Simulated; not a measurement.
Consider MnO2 (1T sheet).

The cell holds 3 atoms: 1 Mn and 2 O. Its edges and angles: a = 2.735 Å, b = 2.735 Å, c = 28.557 Å, α = 90.0°, β = 90.0°, γ = 120.0°. Vacuum lies along c.

```xyz
3
Lattice="0.0000 1.9338 1.9338 1.9338 -1.9338 0.0000 16.4876 16.4876 -16.4876" Properties=species:S:1:pos:R:3
Mn    5.3055    5.3055   -5.3055
O     7.1704    5.2366   -5.2366
O     5.3744    5.3744   -3.4406
```

The structure was relaxed with PBEsol. The structure was generated from a model, not taken from a measurement. The runs that relaxed it are not among those shown. The program's search for lower electronic states was switched off, so nothing shows that the state found is the lowest. PAW set soft_2, made with PBE.

A constrained-RPA run (non-magnetic PBEsol; Mn d + anion p, bands v8 to c3, 6×6×1 mesh, medium accuracy) builds 11 functions on bands 11 eV wide, with 15.0 electrons in the window. The bare on-site interaction is 23.4 eV and the bare J 0.83 eV.

**Question.** What U and J survive the screening?

On the Mn d shell, U = 13.37 eV (57 % of the bare value), U′ = 11.98 eV, J = 0.70 eV.

The parent state is non-magnetic and the interaction static (zero frequency); U depends on the window and the orbitals, so it belongs to this model alone. A window that holds the anion p bands defines a model with explicit ligands; its U belongs to that model and is not the U of DFT+U.

Run time: 2.6 min on 8 threads of Arm Neoverse V2, shared host (SCF and constrained RPA, PBEsol, MnO2, 3 atoms, k-mesh 9×9×1, cutoff 420 eV, screening k-mesh 6×6×1).

[Paths, hosts, dates, memory and timing lines, banners, echoed tables and standing remarks are left out of the program output.]

[Logs are printed without paths, hosts, clocks, repeated set-up lines and the standing remarks that a program may print on its own settings, such as how far it seeks lower states.]

[Runs of the session that timed out or met a known fault of the program may be left out.]

[Hosts, paths, dates, database ids (printed as entryN), source tags and the programs' standing remarks are cut or masked in the printed files.]
